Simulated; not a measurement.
# Calculated records

## Lattice dynamics of LiCl(001) slab, 2 layers

The cell holds 4 atoms: 2 Cl and 2 Li. Its edges and angles: a = 3.410 Å, b = 3.410 Å, c = 28.940 Å, α = 90.0°, β = 90.0°, γ = 90.0°. Vacuum lies along c.

```xyz
4
Lattice="2.4113 2.4113 0.0000 -2.4113 2.4113 0.0000 0.0000 0.0000 28.9400" Properties=species:S:1:pos:R:3
Cl    0.0000    2.4113    6.4550
Cl    0.0000    0.0000    9.1150
Li    0.0000    0.0000    6.7140
Li    0.0000    2.4113    8.8560
```

| Quantity | Value |
| --- | --- |
| method | DFT LDA, scalar-relativistic, plane waves, PAW; PAW set soft_1 |
| program | unnamed code |
| settings of one run | cutoff 420 eV, 8×8×1 k-mesh, 4×4×1 q-mesh, fixed occupations, PAW set soft 1 |
| cost | 6 runs, 2.1 min in all on 8 threads of Arm Neoverse V1, shared host (the runs of this entry) |
| notes | Values taken over the cell’s volume include its vacuum. The program’s warnings: phonon interpolation lacks dipole term and symmetry narrowed by fft grid. In a sheet or slab the interpolated bending branch near Γ is rough, since the rotational sum rule isn’t imposed. The interpolation holds no dipole term, so the longitudinal optical branches lack the steep rise from Γ that a polar sheet shows. The PAW files were made for PBE and serve the other functionals too. The starting cell was built on a prototype and not taken from a measurement. These are harmonic frequencies at zero temperature: anharmonic shifts, linewidths and thermal expansion are left out. |
| space group after relaxation (within 0.01 Å) | P4/nmm |
| area per atom | 2.91 Å² |
| gap on the k-mesh | 5.95 eV |
| highest optical mode at the zone centre (no LO-TO term) | 377 cm⁻¹ |
| lowest optical zone-centre mode | 106 cm⁻¹ |
| largest Born charge (third of the trace) | -0.902 e |
| lowest mode on the q mesh (acoustic modes at Γ apart) | 51.4 cm⁻¹ |
| highest frequency on the path or at a solved wavevector | 444 cm⁻¹ |
| zero-point energy per atom | 41.1 meV |
| heat capacity at 300 K | 22.4 J/(mol atoms K) |
| vibrational entropy at 300 K | 28.1 J/(mol atoms K) |
| imaginary modes on the 4×4×1 q mesh | none |

The structure is a minimum as far as tested: no mode is imaginary at the 6 irreducible wavevectors of the 4×4×1 mesh, and the softest away from the acoustic zeros lies at 51 cm⁻¹. Without the field, the optical modes at Γ span 106 to 377 cm⁻¹.

[Logs are printed without paths, hosts, clocks, repeated set-up lines and the standing remarks that a program may print on its own settings, such as how far it seeks lower states.]

[Hosts, paths, dates, database ids (printed as entryN), source tags and the programs' standing remarks are cut or masked in the printed files.]
